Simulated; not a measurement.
**TaAgO3 (R3c): converging the G0W0 gap**

Aim: see how the G0W0 gap of TaAgO3 (R3c) on LDA moves with empty bands and screening cutoff, and what each rung costs.

Method: G0W0 on LDA, plane waves, PAW; PAW set soft_1.

In doubt: one-shot GW on d or f shells is unsure, so the values of those runs are not to be relied on.

## (1) Starting point

It takes space group R3c (No. 161, trigonal). The conventional cell has a = 5.528 Å, b = 5.528 Å, c = 13.716 Å, α = 90.00°, β = 90.00°, γ = 120.00°. Nearest to Ta lie 6 O at 1.96 to 2.03 Å. Nearest to Ag lie 6 O at 2.40 to 2.78 Å. Nearest to O lie 2 Ta at 1.96 to 2.03 Å and 2 Ag at 2.40 to 2.78 Å. Farther neighbours and most contacts between anions are not listed.

Geometry: measured cell, ions relaxed with LDA. The runs that relaxed it are not among those shown. Spin-orbit coupling is left out unless a step names it.

## (2) 91 empty bands, screening to 48 eV

Now the one-shot GW correction: screening in the RPA, then the self-energy of the levels asked for. This step takes PAW set soft_1 files.

File input.yaml:

```yaml
crystal:
  lattice:
    - [2.76405, 1.5958250116, 4.5719666667]
    - [-2.76405, 1.5958250116, 4.5719666667]
    - [0.0, -3.1916500231, 4.5719666667]
  atoms:
    - { symbol: Ta, position: [-0.0026386703, -0.0026386703, -0.0026386703] }
    - { symbol: Ta, position: [0.4973613297, 0.4973613297, 0.4973613297] }
    - { symbol: Ag, position: [0.2490011846, 0.2490011846, 0.2490011846] }
    - { symbol: Ag, position: [0.7490011846, 0.7490011846, 0.7490011846] }
    - { symbol: O, position: [0.8177770222, 0.6856263343, 0.2524341291] }
    - { symbol: O, position: [0.2524341291, 0.8177770222, 0.6856263343] }
    - { symbol: O, position: [0.6856263343, 0.2524341291, 0.8177770222] }
    - { symbol: O, position: [0.7524341291, 0.1856263343, 0.3177770222] }
    - { symbol: O, position: [0.1856263343, 0.3177770222, 0.7524341291] }
    - { symbol: O, position: [0.3177770222, 0.7524341291, 0.1856263343] }
kpoints:
  mp_grid: { grid: [4, 4, 4] }
hamiltonian:
  xc: lda
  pseudopotentials: { kind: paw, paw: { folder: soft_1 }, xc_functional: pbe }
scf:
  occupations: { method: fixed }
gw:
  n_empty_bands: 91
  ecut_chi: 48
  qp_bands: [v3, c3]
  qp_kpoints: band_edges
  screening: { model: contour_deformation }
```

Started as:

```sh
> dft run input.yaml --threads 24 --pin off --max-ram 110592MiB --backend cuda --events-out ev --progress --plain --runs-dir out --devices 1 --max-vram 157GiB
```

Numbers of over 12 decimals in the logs are rounded to 6 here.

Log:

```text
GPUs: using 1 of 1 available (devices: 1).
Engine: dft, aarch64-unknown-linux-gnu
Pseudopotentials: kind: paw
Pseudopotential: Ta, paw, valence charge 13, recommended cutoff 420 eV (normal), soft_1/Ta.paw
Pseudopotential: Ag, paw, valence charge 19, recommended cutoff 420 eV (normal), soft_1/Ag.paw
Pseudopotential: O, paw, valence charge 6, recommended cutoff 420 eV (normal), soft_1/O.paw
Functional definition: SPW92
  exchange = slater_x
  correlation = pw_c
[...]
Crystal: 10 atoms, lattice volume = 121.000 Å³
Basis set: ecut = 420 eV, 2361 PW (Γ)
Bands: 60, of which v1, the nominal top of the filled ones, is band 50 counted from 1 (49 counted from 0)
Symmetry: 6 space group operations
Space group: R3c (ITA 161), of the structure as read, at distance tolerance 4.9e-5 Å
k-points: 13 of 64 (time reversal used)
Non-local potential: Ta, projectors of the file, l = 0: 3, l = 1: 2, l = 2: 2, l = 3: 1
Non-local potential: Ag, projectors of the file, l = 0: 3, l = 1: 2, l = 2: 2, l = 3: 1
Non-local potential: O, projectors of the file, l = 0: 2, l = 1: 2, l = 2: 1
PAW form: soft (Blöchl's): semilocal exchange-correlation on the pseudo side does not see the compensation charge
PAW frozen core: Ta, regenerated for the run's functional, and the local potential with it (the file was generated under x = pbe(κ = 0.804, μ = 0.219515), c = pbe(β = 0.066725))
PAW frozen core: Ag, regenerated for the run's functional, and the local potential with it (the file was generated under x = pbe(κ = 0.804, μ = 0.219515), c = pbe(β = 0.066725))
PAW frozen core: O, regenerated for the run's functional, and the local potential with it (the file was generated under x = pbe(κ = 0.804, μ = 0.219515), c = pbe(β = 0.066725))
PAW one-centre angular grid: Ta, 590 points (default); XC on 64 Gauss nodes
PAW one-centre angular grid: Ag, 590 points (default); XC on 64 Gauss nodes
PAW one-centre angular grid: O, 110 points (default); XC on 64 Gauss nodes
Initial density: superposition of atomic densities (chi_scale 0.1, normalization cell, long waves kept (reshape's long-wave potential 0.00 eV rms))
Initial wavefunctions: pseudopotential atomic-orbital guess
[...]
Functional: x = slater, c = lda
SCF iter   1: F=—  HF=-37620.494874 eV  |F-HF|=—  |Δ(HF+E_count)|=         —  Δρ=6.34e-2  dr2=3.83e0  ethr=3.10e-3  ⟨swp⟩=4.0  Hψ=2259  notcnv=0  defer=44
preconditioner: auto → Resta (q_TF=auto, 2.643 Å⁻¹)  ε∞=7.9  [insulator: Δε(μ)=2.382 eV  Ē_g=10.571 eV  n_scr=32 (ndim 8)  ℏωp=27.8 eV  f_vac=0.000  ε∞_Penn≈7.9]
SCF iter   2: F=—  HF=-37619.642650 eV  |F-HF|=—  |Δ(HF+E_count)|=   8.52e-1  Δρ=2.77e-2  dr2=5.20e-1  ethr=3.10e-3  ⟨swp⟩=2.0  Hψ=1156  notcnv=0  defer=94
SCF iter   3: F=—  HF=-37619.611298 eV  |F-HF|=—  |Δ(HF+E_count)|=   3.14e-2  Δρ=1.00e-2  dr2=6.39e-2  ethr=5.20e-4  ⟨swp⟩=2.0  Hψ=977  notcnv=0  defer=102
SCF iter   4: F=—  HF=-37619.610441 eV  |F-HF|=—  |Δ(HF+E_count)|=   8.57e-4  Δρ=1.23e-3  dr2=1.02e-3  ethr=6.39e-5  ⟨swp⟩=2.9  Hψ=1483  notcnv=0  defer=102
SCF iter   5: F=—  HF=-37619.610667 eV  |F-HF|=—  |Δ(HF+E_count)|=   2.26e-4  Δρ=3.53e-4  dr2=1.32e-4  ethr=1.02e-6  ⟨swp⟩=2.9  Hψ=1429  notcnv=0  defer=91
SCF iter   6: F=—  HF=-37619.610661 eV  |F-HF|=—  |Δ(HF+E_count)|=   6.41e-6  Δρ=2.37e-4  dr2=5.80e-5  ethr=1.32e-7  ⟨swp⟩=2.0  Hψ=1193  notcnv=0  defer=31
SCF iter   7: F=—  HF=-37619.610650 eV  |F-HF|=—  |Δ(HF+E_count)|=   1.07e-5  Δρ=4.84e-5  dr2=2.46e-6  ethr=5.80e-8  ⟨swp⟩=2.1  Hψ=1123  notcnv=0  defer=29
SCF iter   8: F=-37619.610650 eV  HF=-37619.610650 eV  |F-HF|=2.14e-8  |Δ(HF+E_count)|=   1.91e-7  Δρ=8.34e-6  dr2=7.77e-8  ethr=1.00e-10  ⟨swp⟩=8.4  Hψ=2788  notcnv=0
SCF 1 converged in 8 iterations: F = -37619.610650 eV  dr2 = 7.77e-8
  greatest PAW one-centre occupation: 1.000 electrons in one spin orbital (limit 2), on the Ag atom at site 3 (counted from 0), in its partial waves of l = 0
[...]
NSCF: frozen V_eff on 13 k-points
[...]
SCF converged after 8 iterations
[...]
3    51     13.1580   -13.8107    -4.2023   -19.4818  0.7941    14.6677    14.6268  root
     3    52     14.2888   -14.6966    -4.1775   -20.3616  0.7779    15.8286    15.7763  root
     3    53     14.3924   -14.1900    -4.1368   -19.7758  0.7782    15.8897    15.8414  root
     4    48     10.8764   -31.7105     5.2465   -26.2597  0.7433    10.6712    10.6721  root
     4    49     10.9306   -31.3223     5.1932   -25.9567  0.7441    10.7575    10.7582  root
     4    50     11.0943   -32.0912     5.2525   -26.6392  0.7468    10.8940    10.8948  root
     4    51     13.7306   -13.8788    -4.2548   -19.6250  0.7861    15.2692    15.2221  root
     4    52     14.7774   -13.9895    -4.4630   -19.9624  0.7727    16.3468    16.2873  root
     4    53     15.1161   -14.4134    -4.6001   -20.5444  0.7637    16.7186    16.6471  root
     5    48     10.8469   -31.3836     5.2251   -25.9599  0.7428    10.6473    10.6482  root
     5    49     10.8613   -31.2764     5.2270   -25.8613  0.7426    10.6725    10.6733  root
     5    50     11.1043   -31.6019     5.2165   -26.2254  0.7461    10.9438    10.9443  root
     5    51     14.2343   -14.1742    -4.2959   -19.9757  0.7784    15.7943    15.7399  root
     5    52     14.3853   -14.9659    -4.1832   -20.6510  0.7738    15.9419    15.8872  root
     5    53     14.7523   -13.3021    -4.4706   -19.2328  0.7782    16.2656    16.2124  root
     6    48     10.9529   -31.7881     5.2228   -26.3734  0.7444    10.7601    10.7609  root
     6    49     11.0894   -32.3876     5.2477   -26.9138  0.7471    10.8622    10.8633  root
     6    50     11.1051   -32.1817     5.2200   -26.7566  0.7475    10.8992    10.9001  root
     6    51     13.0511   -13.1827    -4.3015   -18.9731  0.7957    14.5816    14.5398  root
     6    52     14.8579   -14.8022    -4.4045   -20.7601  0.7673    16.4774    16.4113  root
     6    53     15.2458   -15.1976    -4.5051   -21.2616  0.7550    16.8782    16.8047  root
     7    48     10.7916   -30.1747     5.1280   -24.9138  0.7422    10.6583    10.6587  root
     7    49     11.0710   -30.4641     5.2074   -25.1975  0.7437    11.0117    11.0118  root
     7    50     11.0710   -30.4641     5.2074   -25.1975  0.7437    11.0117    11.0118  root
[...]
11    52     14.2742   -14.5603    -4.2267   -20.3036  0.7751    15.8460    15.7908  root
    11    53     15.2737   -14.9837    -4.6235   -21.1729  0.7574    16.9139    16.8394  root
    12    48     10.9163   -31.6078     5.2965   -26.1419  0.7440    10.7462    10.7468  root
    12    49     10.9163   -31.6078     5.2965   -26.1419  0.7440    10.7462    10.7468  root
    12    50     10.9163   -31.6078     5.2965   -26.1419  0.7440    10.7462    10.7468  root
    12    51     14.4893   -11.9651    -4.6790   -18.0749  0.7871    15.9682    15.9201  root
    12    52     14.4893   -11.9651    -4.6790   -18.0749  0.7871    15.9682    15.9201  root
    12    53     15.2872   -15.0205    -4.7336   -21.2973  0.7545    16.9068    16.8304  root
```

The job ended after 4 s (1 × NVIDIA GB200 with 24 threads of Arm Neoverse V2, shared host; peak memory 1.3 GiB).

Numbers from this step:

```yaml
bands_summed: 141
rpa_eps_infinity_on_this_mesh_eigenvalues: 6.894, 7.016, 7.016
plane_waves_in_the_screening_matrix: 89
q_points_in_the_mesh: 64
g0w0_gap_on_the_mesh: 3.464 eV
k_of_the_valence_top: 0, 0, 0
k_of_the_conduction_bottom: 0, 0, 0
starting_gap_on_the_mesh: 1.865 eV
z_at_the_valence_top: 0.7416
z_at_the_conduction_bottom: 0.7978
least_direct_g0w0_gap_on_the_computed_points: 3.464 eV
```

The gap on the mesh goes from 1.86 eV to 3.46 eV, a correction of +1.60 eV, though a band edge has moved to another state.

## (3) 258 empty bands, screening to 96 eV

Bands and screening cutoff are moved together, since each hides the error of the other.

Edit input.yaml of step 2 so:

```diff
@@ -24,4 +24,4 @@
 gw:
-  n_empty_bands: 91
-  ecut_chi: 48
+  n_empty_bands: 258
+  ecut_chi: 96
   qp_bands: [v3, c3]
```

Log:

```text
GPUs: using 1 of 1 available (devices: 1).
[...]
Crystal: 10 atoms, lattice volume = 121.000 Å³
Basis set: ecut = 420 eV, 2361 PW (Γ)
Bands: 60, of which v1, the nominal top of the filled ones, is band 50 counted from 1 (49 counted from 0)
Symmetry: 6 space group operations
[...]
k-points: 13 of 64 (time reversal used)
[...]
SCF iter   1: F=—  HF=-37620.494874 eV  |F-HF|=—  |Δ(HF+E_count)|=         —  Δρ=6.34e-2  dr2=3.83e0  ethr=3.10e-3  ⟨swp⟩=4.0  Hψ=2259  notcnv=0  defer=44
[...]
SCF iter   8: F=-37619.610650 eV  HF=-37619.610650 eV  |F-HF|=2.14e-8  |Δ(HF+E_count)|=   1.91e-7  Δρ=8.34e-6  dr2=7.77e-8  ethr=1.00e-10  ⟨swp⟩=8.4  Hψ=2788  notcnv=0
SCF 1 converged in 8 iterations: F = -37619.610650 eV  dr2 = 7.77e-8
[...]
NSCF: frozen V_eff on 13 k-points
[...]
SCF converged after 8 iterations
[...]
3    51     13.1580   -13.8107    -4.5616   -19.4818  0.7892    14.2873    14.2674  root
     3    52     14.2888   -14.6966    -4.5299   -20.3616  0.7717    15.4518    15.4239  root
     3    53     14.3924   -14.1900    -4.4714   -19.7758  0.7719    15.5335    15.5068  root
     4    48     10.8764   -31.7105     5.0284   -26.2597  0.7361    10.4499    10.4541  root
     4    49     10.9306   -31.3223     4.9753   -25.9567  0.7369    10.5369    10.5403  root
     4    50     11.0943   -32.0912     5.0284   -26.6392  0.7397    10.6667    10.6707  root
     4    51     13.7306   -13.8788    -4.6076   -19.6250  0.7805    14.8936    14.8692  root
     4    52     14.7774   -13.9895    -4.8146   -19.9624  0.7666    15.9682    15.9358  root
[...]
12    50     10.9163   -31.6078     5.0676   -26.1419  0.7366    10.5144    10.5179  root
    12    51     14.4893   -11.9651    -5.0331   -18.0749  0.7824    15.5916    15.5660  root
    12    52     14.4893   -11.9651    -5.0331   -18.0749  0.7824    15.5916    15.5660  root
    12    53     15.2872   -15.0205    -5.0798   -21.2973  0.7473    16.5272    16.4843  root
```

Elapsed: 6.6 s, on 1 × NVIDIA GB200 with 24 threads; peak memory 1.6 GiB; 22 s of CPU time.

This step gave:

```
bands summed                                 : 308
RPA ε∞ on this mesh (eigenvalues)            : 6.841, 6.970, 6.970
plane waves in the screening matrix          : 259
q-points in the mesh                         : 64
G0W0 gap on the mesh                         : 3.344 eV
k of the valence top                         : 0, 0, 0
k of the conduction bottom                   : 0, -0.5, -0.5
starting gap on the mesh                     : 1.865 eV
Z at the valence top                         : 0.7333
Z at the conduction bottom                   : 0.7910
least direct G0W0 gap on the computed points : 3.354 eV
```

Against the run with 4×4×4 mesh, 91 empty bands, screening to 48 eV, PAW set soft_1 files, the gap moves by −0.12 eV.

## (4) 556 empty bands, screening to 160 eV

Edit input.yaml of step 3 so:

```diff
@@ -24,4 +24,4 @@
 gw:
-  n_empty_bands: 258
-  ecut_chi: 96
+  n_empty_bands: 556
+  ecut_chi: 160.0
   qp_bands: [v3, c3]
```

Log:

```text
GPUs: using 1 of 1 available (devices: 1).
[...]
Crystal: 10 atoms, lattice volume = 121.000 Å³
Basis set: ecut = 420 eV, 2361 PW (Γ)
Bands: 60, of which v1, the nominal top of the filled ones, is band 50 counted from 1 (49 counted from 0)
Symmetry: 6 space group operations
[...]
k-points: 13 of 64 (time reversal used)
[...]
4    51     13.7306   -13.8788    -4.8020   -19.6250  0.7774    14.6908    14.6748  root
     4    52     14.7774   -13.9895    -5.0167   -19.9624  0.7629    15.7547    15.7336  root
[...]
12    50     10.9163   -31.6078     4.8874   -26.1419  0.7327    10.3300    10.3378  root
    12    51     14.4893   -11.9651    -5.2025   -18.0749  0.7796    15.4140    15.3965  root
    12    52     14.4893   -11.9651    -5.2025   -18.0749  0.7796    15.4140    15.3965  root
    12    53     15.2872   -15.0205    -5.2972   -21.2973  0.7429    16.2953    16.2669  root
[key lines of the parts left out:]
SCF converged after 8 iterations
```

The job ended after 20 s (1 × NVIDIA GB200 with 24 threads; peak memory 2.5 GiB; 54 s of CPU time).

Numbers from this step:

```yaml
bands_summed: 606
rpa_eps_infinity_on_this_mesh_eigenvalues: 6.791, 6.918, 6.918
plane_waves_in_the_screening_matrix: 537
g0w0_gap_on_the_mesh: 3.368 eV
k_of_the_valence_top: 0, 0, 0
k_of_the_conduction_bottom: 0, -0.5, -0.5
starting_gap_on_the_mesh: 1.865 eV
least_direct_g0w0_gap_on_the_computed_points: 3.395 eV
```

Against the run with 4×4×4 mesh, 258 empty bands, screening to 96 eV, PAW set soft_1 files, the gap moves by +0.02 eV.

## (5) Changing the k mesh: 2×2×2 mesh, 258 empty bands, screening to 96 eV, PAW set soft_1 files

Only the mesh changes. It samples the long-range screening, which converges on its own terms. Bands and cutoff differ from the step before, so it is read against an earlier run that matches them.

Edit input.yaml of step 4 so:

```diff
@@ -17,3 +17,3 @@
 kpoints:
-  mp_grid: { grid: [4, 4, 4] }
+  mp_grid: { grid: [2, 2, 2] }
 hamiltonian:
@@ -24,4 +24,4 @@
 gw:
-  n_empty_bands: 556
-  ecut_chi: 160.0
+  n_empty_bands: 258
+  ecut_chi: 96
   qp_bands: [v3, c3]
```

Log:

```text
GPUs: using 1 of 1 available (devices: 1).
[...]
Crystal: 10 atoms, lattice volume = 121.000 Å³
Basis set: ecut = 420 eV, 2361 PW (Γ)
Bands: 60, of which v1, the nominal top of the filled ones, is band 50 counted from 1 (49 counted from 0)
Symmetry: 6 space group operations
[...]
k-points: 4 of 8
[...]
1    49     11.1539   -31.9971     5.1751   -26.4849  0.7278    10.8137    10.8168  root
[...]
3    50     10.9414   -31.6202     5.2400   -26.0523  0.7249    10.6105    10.6135  root
     3    51     14.4598   -11.8251    -5.2826   -18.1154  0.7673    15.4920    15.4675  root
     3    52     14.4598   -11.8251    -5.2826   -18.1154  0.7673    15.4920    15.4675  root
     3    53     15.2605   -14.9883    -5.1841   -21.3099  0.7439    16.4459    16.3981  root
[key lines of the parts left out:]
SCF converged after 8 iterations
Free energy (F): -37619.319126 eV
Fermi energy:    11.153862 eV
```

Run time: 2.4 s. Hardware: 1 × NVIDIA GB200 with 24 threads; peak memory 1.4 GiB; 5.1 s of CPU time.

Numbers from this step:

```
bands summed                                 : 308
RPA ε∞ on this mesh (eigenvalues)            : 9.143, 9.172, 9.172
plane waves in the screening matrix          : 259
G0W0 gap on the mesh                         : 3.141 eV
k of the valence top                         : 0, 0, 0
k of the conduction bottom                   : 0, -0.5, -0.5
starting gap on the mesh                     : 1.854 eV
least direct G0W0 gap on the computed points : 3.181 eV
```

Against the run with 4×4×4 mesh, 258 empty bands, screening to 96 eV, PAW set soft_1 files, the gap moves by −0.20 eV.

[end of part 1 of 2]

[Paths, hosts, dates, memory and timing lines, banners, echoed tables and standing remarks are left out of the program output.]

[Logs are printed without paths, hosts, clocks, repeated set-up lines and the standing remarks that a program may print on its own settings, such as how far it seeks lower states.]

[Runs of the session that timed out or met a known fault of the program may be left out.]

[Cells called generated may have been cut or substituted from an entry of the Crystallography Open Database or the Materials Project.]

[Hosts, paths, dates, database ids (printed as entryN), source tags and the programs' standing remarks are cut or masked in the printed files.]
